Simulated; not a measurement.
# Gaps and forces of diamond-structure Si, size series (216 atoms) up the ladder of functionals, part 2 of 3

Wanted: a ladder of functionals for diamond-structure Si, size series (216 atoms) at one geometry.

Kohn-Sham DFT, PBE, PAW (set soft_2), plane waves.

The cell: 216 Si. Only the Γ point is sampled, in a cell whose shortest periodic width is 16 Å.

So far. Step 5 (Functional r2SCAN (500 eV)): Forces differ from the reference by 31 meV/Å r.m.s., 3.8 % of their size; the pressure by -1.3 GPa and the gap by +0.18 eV. It took 6.6 min and 8 cycles; the reference's time can't be set against it, since the two runs asked for unlike analyses. Step 6 (Functional LDA): Forces differ from the reference by 35 meV/Å r.m.s., 4.2 % of their size; the pressure by -3.5 GPa and the gap by -0.095 eV.

## (7) Functional HSE06, support functions

HSE06 mixes in a quarter of exact exchange at short range, which counters self-interaction, at a higher cost. Besides, the basis becomes support functions.

This step: Kohn-Sham DFT, HSE06, PAW (set soft_2), localised support functions (medium).

Input file input.yaml:

```yaml
crystal:
  lattice:
    - [16.293, 0.0, 0.0]
    - [0.0, 16.293, 0.0]
    - [0.0, 0.0, 16.293]
  atoms:
    [... the 216 atom lines of step 2 ...]
kpoints:
  mp_grid: { grid: [1, 1, 1] }
hamiltonian:
  xc: hse06
scf:
  occupations: { method: fixed }
  eigensolver: { kind: { support_functions: { accuracy: medium } } }
  max_iter: 150
output:
  forces: true
  stress: true
  populations: true
  dos:
    method: { smearing: { sigma: 0.08 } }
    de: 0.1
    projected: { site_lists: { Si: [Si] } }
```

Started as:

```console
$ dft run input.yaml --threads 4 --pin off --max-ram 15872MiB --backend cpu --events-out ev --progress --plain --runs-dir out
```

Numbers of over 12 decimals in the logs are rounded to 6 here.

The log of the run:

```text
Warning: scf.eigensolver.kind.support_functions: disabling space-group detection — the functions' gradient is summed over unrotated k-points, so no spatial operation reduces the k-mesh or symmetrises the density; time reversal is kept, so that k and −k are solved as one point where they differ and the mesh holds both, and exact exchange and, on two spinor components, a DFT+U term hold to it where the run has them: [...]
settings of this run that can trade accuracy for cost: scf.eigensolver.kind.support_functions [...]
[...]
Crystal: 216 atoms, lattice volume = 4325.170 Å³
Basis set: ecut = 420 eV, 84727 PW (Γ), exchange–correlation on 240×240×240 points (8 copies of the dense FFT grid, shifted against one another)
Bands: 519, of which v1, the nominal top of the filled ones, is band 432 counted from 1 (431 counted from 0)
Symmetry: 1 space group operations
k-points: 1
[...]
Eigensolver: Support functions (medium, 72×72×72 points, laid for a spacing of at most 0.257060 Å, radius 4.413539 Å, 0 species' potentials softened for the grid, 1 wholly corrected for its errors in the mean over positions, 1 with the egg-box correction, [...]
[...]
Frozen-core exchange: fock
SCF iter   1: F=—  HF=-137410.655638 eV  |F-HF|=—  |Δ(HF+E_count)|=         —  Δρ=4.37e-2  dr2=7.27e1  ethr=1.00e-1
[...]
SCF iter  10: F=—  HF=-137425.241253 eV  |F-HF|=—  |Δ(HF+E_count)|=   2.79e-3  Δρ=2.12e-6  dr2=2.33e-7  ethr=1.71e-10  κ⁻¹=1.6e-8(r=8)
SCF iter  11: F=-137425.241266 eV  HF=-137425.241266 eV  |F-HF|=4.32e-8  |Δ(HF+E_count)|=   1.30e-5  Δρ=1.46e-6  dr2=1.03e-7  ethr=2.70e-11
No other occupation of the levels around the gap (0.996 eV) was tried. Of the excitations found among 13 occupied and 13 unoccupied levels over 2.69 eV the one that comes closest to being self-consistent, from an occupied level near Si atom 119 (100 % of it band 431) into an unoccupied one near Si atom 90 (100 % of it band 432), [...]
SCF 1 converged in 11 iterations: F = -137425.274988 eV  dr2 = 1.03e-7
[...]
output.dos: on the support functions the solved levels are converged up to 2.397 eV from the Fermi level, so that the curves end at 1.914 eV, below the run's highest bands: a larger scf.n_extra_bands or scf.max_iter (beside forces or a stress its default or more) can extend them
SCF converged after 11 iterations
Stability not checked: this state was not tested for a lower state beside it, because the mixer in use, unlike msr1, does not test its closes by its own steps (another_mixer; see scf.mixing.algorithm and scf.lower_state_search)
Free energy (F): -137425.274988 eV
Frozen-core exchange: fock
[...]
Internal energy: -137425.274988 eV  (E = F + TS)
E sigma→0 (E₀):  -137425.274988 eV
Fermi energy:    6.050263 eV
[...]
Σ components = -137425.274988   (vs F -137425.274988, Δ=0.00e0)
Long-range exchange: its coarse grid errs by some 5.0e-3 eV a cell, by an estimate without the compensation charges of PAW files and what lies past its reach
--- Forces (eV/Å), atoms counted from 1 ---
  atom   1  Si     1.20324230     0.12052283     0.71120070
  atom   2  Si    -0.82446957     0.59619407    -0.87708889
  atom   3  Si     2.13510397     0.41854878    -0.93160856
  atom   4  Si    -0.72701166     1.38375407    -1.03159648
[...]
atom 216  Si     1.09128908     0.37825454    -0.63999789
  max |Σ_I F_I| component: 1.39e-2 eV/Å
--- Stress (GPa, compression-positive) ---
        1.141333       0.143269      -0.493845
        0.143269       1.197981      -0.596002
       -0.493845      -0.596001       1.185898
  P = ⅓ Tr σ = 1.1751 GPa (11.751 kbar)
--- Band table (eV) ---
[...]
guard bands above this table: 46 of the run's 519 bands (output.publish_guard_bands: true publishes all)
--- Löwdin populations: 216 sites ---
  site symbol       q [e]
     0     Si      3.9691
     1     Si      3.9764
     2     Si      3.9571
[...]
215     Si      3.9612
  spilling = 0.009813 (of n_electrons = 864.000000)
[...]
```

Wall time 24 min (4 threads of Arm Neoverse V1, shared host); peak memory 13 GiB; 1.6 h of CPU time.

The program notes that the band table was not solved further than the SCF left it, no search for missed states was made and it switched symmetry off.

Keys that differ from the reference: hamiltonian.xc = "hse06", support_functions.accuracy = "medium" and scf.max_iter = 150.

Forces differ from the reference by 51 meV/Å r.m.s., 6.2 % of their size; the pressure by -1.5 GPa and the gap by +0.55 eV. It took 24 min and 11 cycles; the reference's time can't be set against it, since the two runs asked for unlike analyses. The two runs also began from different starting densities, which bears on cycles and time.

## (8) Functional PBEsol

PBEsol restores the gradient expansion of exchange for slowly varying densities and usually gives shorter bonds in solids than PBE.

This step: Kohn-Sham DFT, PBEsol, PAW (set soft_2), plane waves.

input.yaml, the sections that differ from step 7:

```yaml
hamiltonian:
  xc: pbesol
scf:
  occupations: { method: fixed }
output:
  forces: true
  stress: true
  populations: true
  dos:
    method: { smearing: { sigma: 0.08 } }
    de: 0.1
    projected: { site_lists: { Si: [Si] } }
  eigenvalues: true
# crystal, kpoints: as in step 7
```

The log of the run:

```text
[...]
Crystal: 216 atoms, lattice volume = 4325.170 Å³
Basis set: ecut = 420 eV, 84727 PW (Γ), exchange–correlation on 240×240×240 points (8 copies of the dense FFT grid, shifted against one another)
Bands: 648, of which v1, the nominal top of the filled ones, is band 432 counted from 1 (431 counted from 0)
Symmetry: 1 space group operations
[...]
k-points: 1
[...]
SCF iter   1: F=—  HF=-134228.304537 eV  |F-HF|=—  |Δ(HF+E_count)|=         —  Δρ=2.18e-3  dr2=2.34e-1  ethr=1.77e-3  ⟨swp⟩=5.0  Hψ=2390  notcnv=0  defer=207
[...]
SCF iter   7: F=—  HF=-134228.290520 eV  |F-HF|=—  |Δ(HF+E_count)|=   1.64e-7  Δρ=2.23e-6  dr2=3.70e-7  ethr=4.02e-10  ⟨swp⟩=2.0  Hψ=667  notcnv=0  defer=204
SCF iter   8: F=-134228.290520 eV  HF=-134228.290520 eV  |F-HF|=7.65e-9  |Δ(HF+E_count)|=   6.52e-9  Δρ=3.85e-7  dr2=1.35e-8  ethr=1.16e-11  ⟨swp⟩=16.0  Hψ=4374  notcnv=0
SCF 1 converged in 8 iterations: F = -134228.290520 eV  dr2 = 1.35e-8
[...]
SCF converged after 8 iterations
Free energy (F): -134228.290520 eV
[...]
Internal energy: -134228.290520 eV  (E = F + TS)
E sigma→0 (E₀):  -134228.290520 eV
Fermi energy:    6.322140 eV
[...]
Σ components = -134228.290520   (vs F -134228.290520, Δ=0.00e0)
--- Forces (eV/Å), atoms counted from 1 ---
  atom   1  Si     1.09988892     0.09602143     0.63014548
  atom   2  Si    -0.77939023     0.56308025    -0.82516927
  atom   3  Si     1.98413490     0.40757806    -0.87530482
  atom   4  Si    -0.69225808     1.27231297    -0.95395404
[...]
atom 216  Si     1.02401656     0.34653773    -0.62759805
  max |Σ_I F_I| component: 3.35e-6 eV/Å
--- Stress (GPa, compression-positive) ---
        0.816771       0.138688      -0.476585
        0.138688       0.867112      -0.574081
       -0.476585      -0.574081       0.851832
  P = ⅓ Tr σ = 0.8452 GPa (8.452 kbar)
--- Band table (eV) ---
[...]
--- Löwdin populations: 216 sites ---
  site symbol       q [e]
     0     Si      3.9710
     1     Si      3.9775
     2     Si      3.9600
[...]
215     Si      3.9634
  spilling = 0.009141 (of n_electrons = 864.000000)
```

Wall time 2.6 min (4 threads); peak memory 6.5 GiB; 10 min of CPU time.

Forces differ from the reference by 15 meV/Å r.m.s., 1.8 % of their size; the pressure by -1.9 GPa and the gap by -0.10 eV.

## (9) A changed input

The input is spoilt on purpose; the run shows how that looks.

This step: Kohn-Sham DFT, PBE, PAW (set soft_2), localised support functions (medium).

input.yaml, the sections that differ from step 8:

```yaml
hamiltonian:
  xc: pbe
scf:
  occupations: { method: fixed }
  eigensolver: { kind: { support_functions: { accuracy: medium, spacing: 0.6 } } }
  max_iter: 100
output:
  forces: true
# crystal, kpoints: as in step 8
```

The log of the run:

```text
[...]
Crystal: 216 atoms, lattice volume = 4325.170 Å³
Basis set: ecut = 420 eV, 84727 PW (Γ), exchange–correlation on 240×240×240 points (8 copies of the dense FFT grid, shifted against one another)
Bands: 519, of which v1, the nominal top of the filled ones, is band 432 counted from 1 (431 counted from 0)
Symmetry: 1 space group operations
k-points: 1
[...]
SCF iter   1: F=—  HF=-137242.194383 eV  |F-HF|=—  |Δ(HF+E_count)|=         —  Δρ=4.24e-2  dr2=6.88e1  ethr=1.00e-1
[...]
SCF iter   9: F=-137410.350198 eV  HF=-137410.350198 eV  |F-HF|=1.51e-7  |Δ(HF+E_count)|=   1.62e-2  Δρ=3.95e-6  dr2=1.43e-6  ethr=8.42e-10
SCF 1 converged in 9 iterations: F = -137410.516698 eV  dr2 = 1.43e-6
[...]
SCF converged after 9 iterations
[...]
Free energy (F): -137410.516698 eV
[...]
Internal energy: -137410.516698 eV  (E = F + TS)
E sigma→0 (E₀):  -137410.516698 eV
Fermi energy:    6.222825 eV
[...]
--- Forces (eV/Å), atoms counted from 1 ---
  atom   1  Si     1.06349315     0.14647034     0.67754310
  atom   2  Si    -0.73692534     0.52423353    -0.78992838
  atom   3  Si     1.92242487     0.37253582    -0.83659473
  atom   4  Si    -0.63609500     1.37536262    -1.03150205
  atom   5  Si     1.07032347    -0.65769887     0.64284230
  atom   6  Si    -0.83348251     0.01612668    -1.29489712
  atom   7  Si    -1.11239253    -0.46451368     0.06157938
  atom   8  Si    -0.66460747     1.11057595     0.18658967
  atom   9  Si    -0.73039301     0.12894001     0.24854797
  atom  10  Si    -0.00552836    -0.18840724     0.34517504
  atom  11  Si     0.82425113     0.68356486    -0.30952144
  atom  12  Si     0.16763975    -0.24423395    -0.39365331
  atom  13  Si     0.20023635    -0.50111790    -1.00370642
  atom  14  Si    -1.91590453     0.06213907     1.28081978
[...]
atom 215  Si     1.41788350    -0.65473385    -0.82547877
  atom 216  Si     0.98530725     0.30880506    -0.49496062
  max |Σ_I F_I| component: 1.38e0 eV/Å
--- Band table (eV) ---
[...]
```

It took 69 s on 4 threads; peak memory 3.7 GiB; 4.5 min of CPU time.

The program notes that the forces don't sum to zero within tolerance and the grid leaves an egg-box force.

The SCF closed, but on a changed input, so its numbers are not taken as the system's.

The fault in the input: a grid far too coarse (support_functions.accuracy = "medium" and support_functions.spacing = 0.6). The fix is to leave the spacing at the level's default.

How far it lies from the reference, the plane-wave single point:

| Property | Result |
| --- | --- |
| r.m.s. difference of force components | 65.78 meV/Å |
| longest difference of force vectors | 246.5 meV/Å |
| force difference over r.m.s. force | 8.024 % |
| energy difference | -417.5 meV/atom |
| gap difference | 0.1952 eV |

## (10) Another setting: scf.occupations.method = "tetrahedron" and total_charge = -1

Changed here: scf.occupations.method = "tetrahedron" and total_charge = -1.

This step: Kohn-Sham DFT, PBE, PAW (set soft_2), plane waves.

input.yaml, the sections that differ from step 9:

```yaml
scf:
  occupations: { method: tetrahedron }
output:
  forces: true
  stress: true
  populations: true
  dos:
    method: { smearing: { sigma: 0.1 } }
    de: 0.1
    projected: { site_lists: { Si: [Si] } }
  eigenvalues: true
total_charge: -1
# crystal, kpoints, hamiltonian: as in step 9
```

The log of the run:

```text
Warning: scf.occupations.method: one k-point leaves the tetrahedra no width, so the bands are filled by fermi_dirac at 0.0002 eV. In a gap the Fermi level, from which typed energy windows count, stands in the middle, and a product that sums over its own mesh keeps the tetrahedra and counts from the valence top. [...]
[...]
Crystal: 216 atoms, lattice volume = 4325.170 Å³
Basis set: ecut = 420 eV, 84727 PW (Γ), exchange–correlation on 240×240×240 points (8 copies of the dense FFT grid, shifted against one another)
Bands: 649, of which v1, the nominal top of the filled ones, is band 433 counted from 1 (432 counted from 0)
Symmetry: 1 space group operations
[...]
k-points: 1
[...]
SCF iter   1: F=—  HF=-137313.496304 eV  |F-HF|=—  |Δ(HF+E_count)|=         —  Δρ=1.03e-3  dr2=6.91e-2  ethr=1.77e-3  ⟨swp⟩=6.0  Hψ=3001  notcnv=0  defer=156
[...]
SCF iter   9: F=—  HF=-137313.521602 eV  |F-HF|=—  |Δ(HF+E_count)|=   1.78e-7  Δρ=8.92e-7  dr2=1.32e-7  ethr=1.16e-11  ⟨swp⟩=13.0  Hψ=4108  notcnv=0
SCF iter  10: F=-137313.521602 eV  HF=-137313.521602 eV  |F-HF|=5.06e-9  |Δ(HF+E_count)|=   1.87e-8  Δρ=2.09e-7  dr2=8.86e-9  ethr=1.16e-11  ⟨swp⟩=3.0  Hψ=1336  notcnv=0
SCF 1 converged in 10 iterations: F = -137313.521602 eV  dr2 = 8.86e-9
[...]
SCF converged after 10 iterations
Free energy (F): -137313.521602 eV
[...]
Internal energy: -137313.521325 eV  (E = F + TS)
E sigma→0 (E₀):  -137313.521463 eV
Entropy (-TS):   -0.000277 eV (-0.001 meV/atom)
Fermi energy:    6.821688 eV
[...]
Σ components = -137313.521602   (vs F -137313.521602, Δ=0.00e0)
--- Forces (eV/Å), atoms counted from 1 ---
  atom   1  Si     1.10804132     0.05897868     0.63538636
  atom   2  Si    -0.80017794     0.60476101    -0.86695601
  atom   3  Si     2.01168104     0.40469445    -0.85678488
  atom   4  Si    -0.72154278     1.29585164    -0.95769305
[...]
atom 216  Si     1.02928816     0.36588466    -0.64200607
  max |Σ_I F_I| component: 1.05e-6 eV/Å
--- Stress (GPa, compression-positive) ---
        2.562986       0.151620      -0.552180
        0.151620       2.565142      -0.582601
       -0.552180      -0.582601       2.610778
  P = ⅓ Tr σ = 2.5796 GPa (25.796 kbar)
--- Band table (eV) ---
[...]
--- Löwdin populations: 216 sites ---
  site symbol       q [e]
     0     Si      3.9726
     1     Si      3.9837
     2     Si      3.9623
[...]
215     Si      3.9639
  spilling = 0.009617 (of n_electrons = 865.000000)
```

Run time: 3 min. Hardware: 4 threads; peak memory 6.5 GiB.

Notices of the run: tetrahedra set aside.

The program set the tetrahedra aside and kept another filling, so they aren't tested. Forces differ from the reference by 18 meV/Å r.m.s., 2.2 % of their size.

Runs without a result: functional HSE06 (refused); functional HSE06 (refused).

## (11) All settings compared

Each row is set against the plane-wave reference (Kohn-Sham DFT, PBE, PAW (set soft_2), plane waves; r.m.s. force component 0.820 eV/Å). Times are for 4 threads of Arm Neoverse V1, shared host. The reference's time includes grids, which some other runs skip.

| run | Δ force, r.m.s. (meV/Å) | share of r.m.s. force (%) | Δ pressure (GPa) | Δ gap (eV) | cycles | time | host memory (GiB) |
| --- | --- | --- | --- | --- | --- | --- | --- |
| reference | - | - | - | - | 8 | 3 min | 6.4 |
| functional r2SCAN (500 eV) | 31.4 | 3.83 | -1.27 | 0.177 | 8 | 6.6 min | 12 |
| functional LDA | 34.7 | 4.23 | -3.52 | -0.095 | 8 | 2.5 min | 6.0 |
| functional HSE06, support functions | 51.0 | 6.22 | -1.54 | 0.547 | 11 | 24 min | 13 |
| functional PBEsol | 14.6 | 1.78 | -1.87 | -0.103 | 8 | 2.6 min | 6.5 |
| scf.occupations.method = "tetrahedron" and total_charge = -1 | 17.9 | 2.18 | - | - | 10 | 3 min | 6.5 |

## (12) The reference in detail

With the settings judged, the reference run is read for its physics.

Length of the force by element:

```
element  coordination  atoms  mean length of the force (eV/Å)  spread   least  most
     Si           all    216                             1.31   0.549  0.0871  3.29
```

The mean of these charges, 0.038 e, is only the charge that the projection spills.

Löwdin charges by element (they lack the spilled electrons, 0.038 e an atom on average):

```csv
element,coordination,atoms,mean charge (e),spread,least,most
Si,all,216,0.038,0.0061,0.021,0.0496
```

States in the cell by windows of 1 eV, zero at the Fermi level; the larger projections on atomic orbitals stand beside the total:

| from (eV) | to (eV) | total | Si p | Si s |
| --- | --- | --- | --- | --- |
| -13 | -12 | 2.0 | 0.0 | 2.0 |
| -12 | -11 | 35.8 | 7.9 | 27.7 |
| -11 | -10 | 34.8 | 10.3 | 24.3 |
| -10 | -9 | 90.8 | 27.6 | 62.7 |
| -9 | -8 | 34.6 | 12.1 | 22.3 |
| -8 | -7 | 56.9 | 23.8 | 32.8 |
| -7 | -6 | 64.7 | 39.6 | 24.6 |
| -6 | -5 | 74.1 | 40.6 | 32.8 |
| -5 | -4 | 31.9 | 29.3 | 2.3 |
| -4 | -3 | 133.9 | 121.1 | 11.7 |
| -3 | -2 | 176.7 | 164.1 | 10.7 |
| -2 | -1 | 92.1 | 89.9 | 0.9 |
| -1 | 0 | 34.5 | 33.6 | 0.1 |
| 0 | 1 | 25.1 | 14.5 | 7.5 |
| 1 | 2 | 107.8 | 59.4 | 30.7 |
| 2 | 3 | 128.8 | 81.2 | 24.3 |

The curve was stored every 0.100 eV, coarse against its broadening of 0.08 eV, so these counts are rough.

With fixed occupations the program's Fermi level is the highest filled level.

The levels nearest the highest filled one (over half full), pooled over k-points and spins:

| level less the highest filled one (eV) | occupation |
| --- | --- |
| -0.585 | 2 |
| -0.522 | 2 |
| -0.506 | 2 |
| -0.175 | 2 |
| -0.0563 | 2 |
| 0 | 2 |
| 0.449 | 0 |
| 0.470 | 0 |
| 0.478 | 0 |
| 0.497 | 0 |
| 0.525 | 0 |
| 0.531 | 0 |

(Part 2 of 3 ends here.)

[Logs are printed without paths, hosts, clocks, repeated set-up lines and the standing remarks that a program may print on its own settings, such as how far it seeks lower states.]

[Hosts, paths, dates, database ids (printed as entryN), source tags and the programs' standing remarks are cut or masked in the printed files.]
